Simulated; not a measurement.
# Calculated records

```cif
data_cdo
_symmetry_space_group_name_H-M 'P6_3/mmc'
_symmetry_Int_Tables_number 194
_cell_length_a 3.8003
_cell_length_b 3.8003
_cell_length_c 4.6730
_cell_angle_alpha 90.000
_cell_angle_beta 90.000
_cell_angle_gamma 120.000
_cell_volume 58.45
loop_
_atom_site_label
_atom_site_type_symbol
_atom_site_symmetry_multiplicity
_atom_site_Wyckoff_symbol
_atom_site_fract_x
_atom_site_fract_y
_atom_site_fract_z
_atom_site_occupancy
Cd1 Cd 2 c 0.33333 0.66667 0.25000 1
O1 O 2 d 0.66667 0.33333 0.25000 1
_calc_subject 'CdO (model cell, started as layered BN type): from the cell to its phonons'
_calc_method 'DFT LDA, scalar-relativistic, plane waves, PAW; PAW set soft_1'
_calc_program 'unnamed code'
_calc_settings_of_one_run 'cutoff 420 eV, 12×12×12 k-mesh, 2×2×2 q-mesh, Methfessel-Paxton occupations, smearing width 0.2 eV, PAW set soft 1'
_calc_cost '5 runs, 10 min in all on 4 threads of Arm Neoverse V1, shared host (the runs of this entry)'
_calc_notes 'The structure was built from a prototype and need not be the compound’s stable phase. The program’s warnings: phonon interpolation lacks quadrupole term. With no gap, or one that is small against the smearing, the frequencies hang on the k mesh and the smearing, most of all near Kohn anomalies. A semilocal functional can close a gap that the real compound would have, so the metallic treatment may be an artefact of the level. The PAW files were made for PBE and serve the other functionals too. The starting cell was built on a prototype and not taken from a measurement, so the phase need not exist. The q mesh stands for a supercell only 7.6 Å across, so branches between the solved wavevectors are rough. These are harmonic frequencies at zero temperature: anharmonic shifts, linewidths and thermal expansion are left out.'
_calc_space_group_after_relaxation_within_0p01_a 'P6_3/mmc'
_calc_volume_per_atom '14.6 Å³'
_calc_electronic_character 'no gap on this mesh'
_calc_highest_optical_mode_at_the_zone_centre_no_lo_to_term '395 cm⁻¹'
_calc_lowest_optical_zone_centre_mode '93.3 cm⁻¹'
_calc_lowest_mode_on_the_q_mesh_acoustic_modes_at_gamma_apart '34.5 cm⁻¹'
_calc_highest_frequency_on_the_path_or_at_a_solved_wavevector '465 cm⁻¹'
_calc_zero_point_energy_per_atom '45.7 meV'
_calc_heat_capacity_at_300_k '21.6 J/(mol atoms K)'
_calc_vibrational_entropy_at_300_k '28.2 J/(mol atoms K)'
_calc_debye_temperature_second_moment '528 K'
_calc_imaginary_modes_on_the_2x2x2_q_mesh 'none'
```

[Logs are printed without paths, hosts, clocks, repeated set-up lines and the standing remarks that a program may print on its own settings, such as how far it seeks lower states.]

[Hosts, paths, dates, database ids (printed as entryN), source tags and the programs' standing remarks are cut or masked in the printed files.]
